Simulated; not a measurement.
# HfO2, the end x = 0 of the polar orthorhombic (Pca2_1) HfO2-TiO2 line (96 atoms): geometry optimisation

Wanted: the relaxed structure of HfO2, the end x = 0 of the polar orthorhombic (Pca2_1) HfO2-TiO2 line (96 atoms) and its electronic structure.

Main program and level: unnamed code; Kohn-Sham DFT, PBE, PAW (set soft_2), plane waves.

Most raw output is cut from this account.

**1. The starting structure**

The cell holds 96 atoms: 32 Hf and 64 O. Its edges and angles: a = 10.540 Å, b = 10.100 Å, c = 10.160 Å, α = 90.0°, β = 90.0°, γ = 90.0°. It derives from HfO2 (polar orthorhombic (Pca2_1) HfO2-TiO2), repeated 2×2×2. Polar orthorhombic (Pca2_1) HfO2-TiO2: 96 atoms, 0 of 32 Hf sites given to Ti at random, cell and internal coordinates interpolated linearly between the end members (Vegard's rule); not relaxed, displaced by a Gaussian of 0.02 Å. Lattice constants are starting values near those of PBE.

Before any run, some limits are plain. The host structure and its lattice constant were typed by rule, without a check against the phase diagram. No spin–orbit coupling is included, so levels derived from the heavy atoms are approximate.

**2. Single point at the start**

A single point comes first, to see the forces before anything moves.

input.yaml reads:

```yaml
crystal:
  lattice:
    - [10.54, 0.0, 0.0]
    - [0.0, 10.1, 0.0]
    - [0.0, 0.0, 10.16]
  atoms:
    - { symbol: Hf, position: [0.01858, 0.13129, 0.12896] }
    - { symbol: Hf, position: [0.48246, 0.36921, 0.37547] }
    - { symbol: Hf, position: [0.26881, 0.36599, 0.13063] }
    - { symbol: Hf, position: [0.23403, 0.1354, 0.37594] }
    - { symbol: O, position: [0.17939, 0.03024, 0.05523] }
    - { symbol: O, position: [0.31791, 0.46866, 0.30127] }
    - { symbol: O, position: [0.43008, 0.47015, 0.05083] }
    - { symbol: O, position: [0.07217, 0.03279, 0.30399] }
    - { symbol: O, position: [0.36521, 0.23065, 0.00426] }
    - { symbol: O, position: [0.13472, 0.26747, 0.25554] }
    - { symbol: O, position: [0.11219, 0.26721, 0.00315] }
    - { symbol: O, position: [0.3849, 0.23067, 0.25448] }
    - { symbol: Hf, position: [0.01338, 0.13296, 0.63327] }
    - { symbol: Hf, position: [0.48591, 0.36712, 0.87825] }
    - { symbol: Hf, position: [0.26408, 0.37085, 0.6301] }
    - { symbol: Hf, position: [0.23329, 0.13288, 0.88413] }
    - { symbol: O, position: [0.18023, 0.03222, 0.55359] }
    - { symbol: O, position: [0.31933, 0.46674, 0.80231] }
    - { symbol: O, position: [0.4296, 0.47016, 0.55465] }
    - { symbol: O, position: [0.07177, 0.03157, 0.80474] }
    - { symbol: O, position: [0.36207, 0.23448, 0.50551] }
    - { symbol: O, position: [0.13593, 0.26897, 0.75435] }
    - { symbol: O, position: [0.11565, 0.27101, 0.5088] }
    - { symbol: O, position: [0.38385, 0.22914, 0.75351] }
    - { symbol: Hf, position: [0.0158, 0.63423, 0.13062] }
    - { symbol: Hf, position: [0.48066, 0.86689, 0.38163] }
    - { symbol: Hf, position: [0.26594, 0.86901, 0.12956] }
    - { symbol: Hf, position: [0.23412, 0.63287, 0.38081] }
    - { symbol: O, position: [0.18038, 0.53124, 0.05168] }
    - { symbol: O, position: [0.32072, 0.96924, 0.30522] }
    - { symbol: O, position: [0.43227, 0.96937, 0.05226] }
    - { symbol: O, position: [0.06879, 0.53184, 0.30315] }
    - { symbol: O, position: [0.36285, 0.73209, 0.00328] }
    - { symbol: O, position: [0.13782, 0.76711, 0.25691] }
    - { symbol: O, position: [0.11427, 0.76918, 0.00234] }
    - { symbol: O, position: [0.38682, 0.73347, 0.25262] }
    - { symbol: Hf, position: [0.01499, 0.63256, 0.6273] }
    - { symbol: Hf, position: [0.4851, 0.86918, 0.87831] }
    - { symbol: Hf, position: [0.26617, 0.8649, 0.62992] }
    - { symbol: Hf, position: [0.23143, 0.63472, 0.8808] }
    - { symbol: O, position: [0.17995, 0.52947, 0.55551] }
    - { symbol: O, position: [0.32373, 0.96532, 0.80543] }
    - { symbol: O, position: [0.43309, 0.96967, 0.55064] }
    - { symbol: O, position: [0.07164, 0.53064, 0.80181] }
    - { symbol: O, position: [0.36117, 0.73309, 0.50606] }
    - { symbol: O, position: [0.13532, 0.76903, 0.75225] }
    - { symbol: O, position: [0.11502, 0.76809, 0.50413] }
    - { symbol: O, position: [0.38631, 0.73372, 0.75598] }
    - { symbol: Hf, position: [0.5165, 0.13277, 0.13015] }
    - { symbol: Hf, position: [0.98567, 0.36796, 0.38134] }
    - { symbol: Hf, position: [0.76491, 0.36268, 0.13204] }
    - { symbol: Hf, position: [0.73865, 0.13337, 0.3798] }
    - { symbol: O, position: [0.67974, 0.03076, 0.05303] }
    - { symbol: O, position: [0.81787, 0.46798, 0.30104] }
    - { symbol: O, position: [0.93047, 0.46841, 0.05397] }
    - { symbol: O, position: [0.56967, 0.03295, 0.30342] }
    - { symbol: O, position: [0.86766, 0.22824, 0.00323] }
    - { symbol: O, position: [0.63821, 0.27301, 0.25401] }
    - { symbol: O, position: [0.61358, 0.26755, 0.00712] }
    - { symbol: O, position: [0.88595, 0.23335, 0.25387] }
    - { symbol: Hf, position: [0.51309, 0.13312, 0.63099] }
    - { symbol: Hf, position: [0.98695, 0.36728, 0.87878] }
    - { symbol: Hf, position: [0.76657, 0.36798, 0.63055] }
    - { symbol: Hf, position: [0.73436, 0.1348, 0.88073] }
    - { symbol: O, position: [0.68361, 0.0332, 0.5543] }
    - { symbol: O, position: [0.81691, 0.47019, 0.80383] }
    - { symbol: O, position: [0.93154, 0.47107, 0.55221] }
    - { symbol: O, position: [0.57156, 0.02989, 0.80685] }
    - { symbol: O, position: [0.86097, 0.22851, 0.50125] }
    - { symbol: O, position: [0.63481, 0.26578, 0.75835] }
    - { symbol: O, position: [0.61288, 0.26534, 0.50669] }
    - { symbol: O, position: [0.88539, 0.22955, 0.75622] }
    - { symbol: Hf, position: [0.51668, 0.63164, 0.13277] }
    - { symbol: Hf, position: [0.98474, 0.8707, 0.38099] }
    - { symbol: Hf, position: [0.76846, 0.86772, 0.1276] }
    - { symbol: Hf, position: [0.73915, 0.63142, 0.37961] }
    - { symbol: O, position: [0.67867, 0.5306, 0.05348] }
    - { symbol: O, position: [0.82038, 0.97031, 0.30653] }
    [... 12 atom lines left out ...]
    - { symbol: O, position: [0.93159, 0.97206, 0.55449] }
    - { symbol: O, position: [0.57168, 0.52926, 0.80129] }
    - { symbol: O, position: [0.86077, 0.73444, 0.504] }
    - { symbol: O, position: [0.63916, 0.76645, 0.75364] }
    - { symbol: O, position: [0.61368, 0.76982, 0.50462] }
    - { symbol: O, position: [0.8869, 0.73203, 0.75485] }
kpoints:
  mp_grid: { grid: [2, 2, 2] }
hamiltonian:
  xc: pbe
scf:
  occupations: { method: fermi_dirac, width: 0.025 }
output:
  forces: true
```

Command:

```bash
$ dft run input.yaml --threads 10 --pin off --max-ram 102400MiB --backend cuda --events-out ev --progress --plain --runs-dir out
```

Elapsed: 3.5 s, on 1 × NVIDIA H100 80GB HBM3 with 10 threads of AMD EPYC 7R13 (Zen 3), shared host; peak memory 1.4 GiB.

That memory is the host's; the program planned up to 33.4 GiB on the GPU.

Read from the output:

| Property | Result |
| --- | --- |
| free energy | -539569.9012 eV |
| free energy per atom | -5620.5198 eV/atom |
| SCF cycles | 9 |
| r.m.s. force component | 0.462 eV/Å |
| longest force | 1.761 eV/Å |
| Fermi energy | 16.93 eV |

The r.m.s. force component of 0.46 eV/Å sets the starting point.

Neighbours are counted within 2.82 Å (O-Hf).

Length of the force by element and coordination:

```csv
element,coordination,atoms,mean length of the force (eV/Å),spread,least,most
Hf,all,32,1.00,0.415,0.265,1.69
O,all,64,0.544,0.276,0.135,1.76
O,3,32,0.537,0.251,0.135,1.23
O,4,32,0.552,0.298,0.161,1.76
```

**3. Cell and atoms relaxed**

Cell and atoms are freed together, to release stress as well as forces.

Edit input.yaml of step 2 so:

```diff
@@ -15 +15,5 @@
   forces: true
+relax:
+  f_tol: 0.04
+  max_steps: 150
+  cell: {}
```

Run time: 19 s. Hardware: 1 × NVIDIA H100 80GB HBM3 with 10 threads; peak memory 1.6 GiB.

That memory is the host's; the program planned up to 34.1 GiB on the GPU.

The program notes that the band table was not solved further than the SCF left it.

Relaxation path:

```
step  energy less that of the first step (eV)  largest force component (eV/Å)  pressure (GPa)  volume (Å³)
   1                                   0.0000                          1.5531            3.94      1081.57
   2                                  -0.7590                          0.7851           -0.93      1101.34
   3                                  -1.1934                          0.1085            0.04      1095.96
   4                                  -1.2152                          0.0094           -0.04      1095.01
   5                                  -1.2175                          0.0015            0.00      1094.60
  6*                                  -1.2876                          0.0019            0.11      1094.60
   7                                  -1.2849                          0.0017            0.00      1095.18
  8*                                  -1.2865                          0.0017            0.00      1095.18
```

Relaxation steps marked * repeat the geometry before them on a plane-wave basis chosen anew for their cell, so energy and pressure can jump there.

```csv
cell as run,before,after,change
a (Å),10.540,10.588,+0.5 %
b (Å),10.100,10.138,+0.4 %
c (Å),10.160,10.203,+0.4 %
volume (Å³/atom),11.27,11.41,+1.3 %
```

The atoms that moved most (Å, as changes of fractional coordinates times the final cell):

| atom | dx | dy | dz | length |
| --- | --- | --- | --- | --- |
| O92 | -0.046 | 0.048 | 0.055 | 0.086 |
| Hf85 | 0.065 | -0.031 | -0.025 | 0.076 |
| O7 | 0.028 | -0.038 | 0.059 | 0.076 |
| O44 | -0.046 | 0.034 | 0.049 | 0.075 |
| O43 | -0.004 | -0.033 | 0.061 | 0.070 |
| O42 | -0.068 | 0.011 | 0.012 | 0.070 |
| O90 | -0.033 | -0.032 | 0.052 | 0.069 |
| O80 | -0.015 | 0.064 | 0.021 | 0.069 |

The relaxation changed the energy by -13.4 meV/atom, and atoms moved by 0.047 Å r.m.s., 0.086 Å at most.

**4. Local order after relaxation**

Bonds before and after, by the cutoffs listed below:

| pair | bonds before | bonds after | mean before (Å) | mean after (Å) | spread before (Å) | spread after (Å) |
| --- | --- | --- | --- | --- | --- | --- |
| O-Hf | 224 | 224 | 2.157 | 2.166 | 0.083 | 0.074 |

Density 10.2 g/cm³, 11.41 Å³ an atom.

Pair distribution functions g(r), in bins of 0.1 Å:

| r (Å) | total | O-O | O-Hf | Hf-Hf |
| --- | --- | --- | --- | --- |
| 1.95 | 0.00 | 0.00 | 0.00 | 0.00 |
| 2.05 | 1.48 | 0.00 | 3.32 | 0.00 |
| 2.15 | 5.30 | 0.00 | 11.90 | 0.00 |
| 2.25 | 2.34 | 0.00 | 5.26 | 0.00 |
| 2.35 | 0.00 | 0.00 | 0.00 | 0.00 |
| 2.45 | 0.00 | 0.00 | 0.00 | 0.00 |
| 2.55 | 1.86 | 4.19 | 0.00 | 0.00 |
| 2.65 | 0.85 | 1.90 | 0.00 | 0.00 |
| 2.75 | 0.81 | 1.83 | 0.00 | 0.00 |
| 2.85 | 2.28 | 5.12 | 0.00 | 0.00 |
| 2.95 | 0.00 | 0.00 | 0.00 | 0.00 |
| 3.05 | 0.66 | 1.49 | 0.00 | 0.00 |
| 3.15 | 0.60 | 1.35 | 0.00 | 0.00 |
| 3.25 | 0.56 | 0.00 | 1.27 | 0.00 |
| 3.35 | 0.53 | 1.20 | 0.00 | 0.00 |
| 3.45 | 1.52 | 0.00 | 1.13 | 9.15 |
| 3.55 | 1.91 | 2.16 | 1.07 | 4.26 |
| 3.65 | 0.45 | 1.01 | 0.00 | 0.00 |
| 3.75 | 1.30 | 0.00 | 0.98 | 7.75 |
| 3.85 | 0.40 | 0.91 | 0.00 | 0.00 |
| 3.95 | 1.17 | 1.75 | 0.00 | 3.54 |
| 4.05 | 1.12 | 0.00 | 2.52 | 0.00 |
| 4.15 | 1.41 | 0.80 | 2.36 | 0.00 |
| 4.25 | 2.34 | 2.27 | 3.00 | 0.00 |
| 4.35 | 0.32 | 0.00 | 0.71 | 0.00 |
| 4.45 | 1.22 | 0.00 | 2.74 | 0.00 |
| 4.55 | 0.58 | 0.65 | 0.65 | 0.00 |
| 4.65 | 0.56 | 0.62 | 0.64 | 0.00 |
| 4.75 | 0.53 | 0.00 | 1.19 | 0.00 |
| 4.85 | 1.55 | 2.33 | 1.16 | 0.00 |
| 4.95 | 0.24 | 0.00 | 0.55 | 0.00 |
| 5.05 | 0.70 | 1.06 | 0.00 | 2.11 |
| 5.15 | 1.83 | 2.57 | 1.02 | 2.07 |
| 5.25 | 1.09 | 1.47 | 0.50 | 1.96 |
| 5.35 | 1.06 | 2.38 | 0.00 | 0.00 |
| 5.45 | 0.82 | 0.00 | 1.84 | 0.00 |
| 5.55 | 0.39 | 0.00 | 0.88 | 0.00 |
| 5.65 | 1.33 | 1.27 | 1.71 | 0.00 |
| 5.75 | 1.82 | 2.05 | 2.06 | 0.00 |
| 5.85 | 1.41 | 1.99 | 1.19 | 0.00 |
| 5.95 | 0.00 | 0.00 | 0.00 | 0.00 |
| 6.05 | 0.82 | 1.48 | 0.00 | 1.48 |
| 6.15 | 1.28 | 0.71 | 1.08 | 4.33 |
| 6.25 | 0.78 | 0.69 | 0.35 | 2.81 |

Bonds by pair of elements; cutoffs follow the first minimum of g(r), held within bounds set by covalent radii, and pairs that aren't listed don't count as bonded:

```
pair A-B  cutoff (Å)  bonds  mean length (Å)  spread (Å)  shortest (Å)  B about A  A about B
    O-Hf        2.82    224             2.17       0.074          2.04        3.5          7
```

How many atoms have how many bonded neighbours:

```
element  mean   3   4   7
     Hf     7   0   0  32
      O   3.5  32  32   0
```

Bond angles, per cent of each kind in bins of 5°:

```csv
angle (°),O-Hf-O,Hf-O-Hf
70–75,28.6,0.0
75–80,0.0,0.0
80–85,19.0,0.0
85–90,0.0,0.0
90–95,9.5,0.0
95–100,0.0,0.0
100–105,0.0,22.2
105–110,4.8,44.4
110–115,4.8,0.0
115–120,4.8,0.0
120–125,4.8,0.0
125–130,4.8,33.3
130–135,4.8,0.0
135–140,0.0,0.0
140–145,0.0,0.0
145–150,4.8,0.0
150–155,0.0,0.0
155–160,0.0,0.0
160–165,9.5,0.0
```

Bond angles (no mean is given where the spread exceeds 20°):

```
  angle  count  mean (°)  spread (°)
 O-Hf-O    672         -           -
Hf-O-Hf    288       113        10.2
```

Bond length by coordination (bonds to H left out):

```csv
element,coordination,atoms,mean bond length (Å)
O,3,32,2.12
O,4,32,2.20
```

First main peaks of g(r), for some of the pairs, lie near 2.15 Å (O-Hf) and 3.49 Å (Hf-Hf). With the cutoffs above, all Hf atoms have 7 and 50 % of O atoms have 3 and as many 4 bonded neighbours. Bonds at O atoms with 3 neighbours average 2.12 Å, against 2.20 Å at those with 4.

**5. Single point at the relaxed geometry**

One more single point at the end of the walk gives the fuller output and checks the residual forces.

input.yaml reads:

```yaml
crystal:
  lattice:
    - [10.58783, 1.0e-05, 2.0e-05]
    - [1.0e-05, 10.1384, 3.0e-05]
    - [2.0e-05, 4.0e-05, 10.20251]
  atoms:
    - { symbol: Hf, position: [0.01635, 0.13334, 0.12825] }
    - { symbol: Hf, position: [0.48374, 0.36704, 0.37825] }
    - { symbol: Hf, position: [0.26634, 0.36704, 0.12825] }
    - { symbol: Hf, position: [0.23374, 0.13334, 0.37825] }
    [... 86 atom lines left out ...]
    - { symbol: O, position: [0.93275, 0.9664, 0.55664] }
    - { symbol: O, position: [0.56734, 0.53399, 0.80665] }
    - { symbol: O, position: [0.86463, 0.73159, 0.50333] }
    - { symbol: O, position: [0.63546, 0.7688, 0.75333] }
    - { symbol: O, position: [0.61463, 0.76879, 0.50333] }
    - { symbol: O, position: [0.88546, 0.7316, 0.75333] }
kpoints:
  mp_grid: { grid: [2, 2, 2] }
hamiltonian:
  xc: pbe
scf:
  occupations: { method: fermi_dirac, width: 0.025 }
output:
  forces: true
  stress: true
  populations: true
  dos:
    method: { smearing: { sigma: 0.08 } }
    de: 0.05
    projected: { site_lists: { Hf: [Hf], O: [O] } }
  eigenvalues: true
  write_density: true
  write_potential: true
  volumetric_format: npy
```

Elapsed: 7.1 s, on 1 × NVIDIA H100 80GB HBM3 with 10 threads; peak memory 3.7 GiB; 27 s of CPU time.

That memory is the host's; the program planned up to 37.7 GiB on the GPU.

The program notes that the atoms just miss a symmetry operation.

Read from the output:

* free energy: -539571.1877 eV
* free energy per atom: -5620.5332 eV/atom
* SCF cycles: 9
* pressure: 0.003452 GPa
* r.m.s. force component: 0.00076 eV/Å
* longest force: 0.00277 eV/Å
* Fermi energy: 16.66 eV
* gap (highest filled to lowest empty level): 4.408 eV
* spilling of the projection: 0.002492

Löwdin charges by element and coordination (they lack the spilled electrons, 0.032 e an atom on average):

```
element  coordination  atoms  mean charge (e)  spread   least    most
     Hf           all     32             1.44       0    1.44    1.45
      O           all     64           -0.675  0.0012  -0.676  -0.674
      O             3     32           -0.674       0  -0.674  -0.674
      O             4     32           -0.676       0  -0.676  -0.676
```

Density of states as counts of states in windows of 1 eV (from the Fermi level), total and the larger projections:

```
from (eV)  to (eV)  total   O p  Hf d
      -10       -8    0.0   0.0   0.0
       -8       -7   17.4  12.0   3.9
       -7       -6   77.1  54.5  18.6
       -6       -5   72.8  55.9  12.6
       -5       -4   71.8  59.5   9.1
       -4       -3   90.0  79.6   7.3
       -3       -2   54.9  51.4   2.3
       -2        2    0.0   0.0   0.0
        2        3   50.2   5.0  43.0
        3        4   70.5   8.7  56.6
```

Between -26 and -10 eV lie 576 more states.

The stored curve holds about 960 of the 1216 electrons; the rest, give or take the few that broadening carries across the Fermi level, lie in deeper levels below its range.

The levels nearest the highest filled one (over half full), pooled over k-points and spins:

| level less the highest filled one (eV) | occupation |
| --- | --- |
| -0.131 | 2 |
| -0.131 | 2 |
| -0.0727 | 2 |
| -0.069 | 2 |
| -0.0689 | 2 |
| 0 | 2 |
| 4.41 | 0 |
| 4.41 | 0 |
| 4.41 | 0 |
| 4.41 | 0 |
| 4.45 | 0 |
| 4.45 | 0 |

Valence density in the ac plane at fractional y = 0.034, with atoms of O within 0.2 Å of it. It is the smooth field of the valence electrons, not physical close to the nuclei.

Ten steps, logarithmic in the rise over the least value, from '0' (0.1 e/Å³) to '9' (6.8 e/Å³), each cell a mean:
```
000134431000121000234431001121
011112332100000011112332100000
345432444331001345432444331001
688743345553103688753345553102
699853235654113699853235664113
578741124543102578742124543102
344320001221001344320001221001
332111100000012332111100000012
442345531001234442345531001234
433478863013555433478863113555
322589973114565422589973114565
211468752013454211468853013454
000134431000121000234431001121
011112332100000011112332100000
345432444331001345432444331001
688743345553103688753345553102
699853235654113699853235664113
578741124543102578742124543102
344320001221001344320001221001
332111100000012332111100000012
442345531001234442345531001234
433478863013555433478863113555
322589973114565422589973114565
211468752013454211468853013454
```
Columns run along a (10.6 Å), rows up along c (10.2 Å). Atoms in or near the plane, at fractional coordinates: O at (0.18, 0.06), O at (0.07, 0.31), O at (0.18, 0.56), O at (0.07, 0.81), O at (0.68, 0.06), O at (0.57, 0.31), O at (0.68, 0.56), O at (0.57, 0.81).

Electrostatic potential energy in the ac plane at fractional y = 0.034, with atoms of O within 0.2 Å of it. With pseudopotentials it is smooth inside the atoms' cores, unlike the true potential.

Values in eV, 13 rows by 16 columns, each cell a mean:
```
 19  19  16  12  13  17  19  19  19  19  16  12  13  17  19  19
 12   5  13   5   7  15  19  19  12   4  13   5   7  15  19  19
 -8 -22  11  13  11  11  19  19  -8 -22  11  13  11  11  19  19
 12  11  19  19  18  19  19  16  12  11  19  19  18  19  19  16
  4  12  15  15  19  19  17  10   4  12  15  15  19  19  17  10
 10  14 -14 -18  16  20  14   8  10  14 -14 -18  16  20  14   8
 18  19   8   4  16  19  19  17  18  19   8   4  16  19  19  17
 19  18  15   7   9  16  19  19  19  18  15   7   9  16  19  19
 -3 -15  11   8   8  11  19  19  -3 -16  11   8   8  11  19  19
  3  -7  16  17  16  16  19  18   3  -7  16  17  16  16  19  18
  9  14  18  19  19  19  18  13   9  14  19  19  19  19  18  13
  5  12   0  -3  18  19  16   8   5  12   0  -3  18  19  16   8
 15  16  -9 -13  16  20  16  12  15  17  -9 -14  16  20  16  12
```
Columns run along a (10.6 Å; values clipped at the 3rd and 97th percentile), rows up along c (10.2 Å). Atoms in or near the plane, at fractional coordinates: O at (0.18, 0.06), O at (0.07, 0.31), O at (0.18, 0.56), O at (0.07, 0.81), O at (0.68, 0.06), O at (0.57, 0.31), O at (0.68, 0.56), O at (0.57, 0.81).

Mean Löwdin charges: Hf +1.44, O -0.68 e. The largest share in the top eV of filled states is O p (94 % of the projected weight), and in the lowest eV of empty states Hf d (87 % of the projected weight).

The surroundings of O91, picked at random, nearest first, numbered as they follow in the input and with coordinates relative to it.

| atom | x | y | z | distance (Å) | bonds | Löwdin charge (e) |
| --- | --- | --- | --- | --- | --- | --- |
| O91 | 0.00 | 0.00 | 0.00 | 0.00 | 3 | -0.67 |
| Hf13 | 0.89 | 1.69 | 0.73 | 2.04 | 7 | 1.44 |
| Hf74 | 0.54 | -1.01 | -1.82 | 2.15 | 7 | 1.44 |
| Hf87 | -1.76 | -1.01 | 0.73 | 2.16 | 7 | 1.45 |
| O93 | -0.72 | -2.38 | -0.54 | 2.55 | 4 | -0.68 |
| O65 | -2.65 | 0.69 | 0.00 | 2.73 | 3 | -0.67 |
| O17 | 2.65 | 0.69 | 0.00 | 2.73 | 3 | -0.67 |
| O90 | -1.22 | 0.00 | 2.55 | 2.83 | 3 | -0.67 |
| O78 | -1.22 | 0.00 | -2.55 | 2.83 | 3 | -0.67 |
| O47 | 1.93 | -2.00 | -0.54 | 2.83 | 4 | -0.68 |
| O69 | -0.72 | 2.69 | -0.54 | 2.84 | 4 | -0.68 |

The column of bonds counts only the pairs O-Hf within 2.82 Å; other neighbours, such as metal atoms beside each other in a compound, aren't counted, and periodic images can show an atom twice.

**6. K-mesh 2×3×3**

A denser mesh tests the sampling of the Brillouin zone.

Edit input.yaml of step 5 so:

```diff
@@ -8,3 +8,3 @@
 kpoints:
-  mp_grid: { grid: [2, 2, 2] }
+  mp_grid: { grid: [2, 3, 3] }
 hamiltonian:
@@ -22,4 +22 @@
   eigenvalues: true
-  write_density: true
-  write_potential: true
-  volumetric_format: npy
```

The job ended after 9.4 s (1 × NVIDIA H100 80GB HBM3 with 10 threads; peak memory 4.4 GiB).

That memory is the host's; the program planned up to 56.2 GiB on the GPU.

Geometry and reference: those of the single point at the relaxed geometry.

Forces differ from those of the single point at the relaxed geometry by 0.043 meV/Å r.m.s.; the gap by -0.040 eV.

(Part 1 of 2 ends here.)

[Logs are printed without paths, hosts, clocks, repeated set-up lines and the standing remarks that a program may print on its own settings, such as how far it seeks lower states.]

[Hosts, paths, dates, database ids (printed as entryN), source tags and the programs' standing remarks are cut or masked in the printed files.]
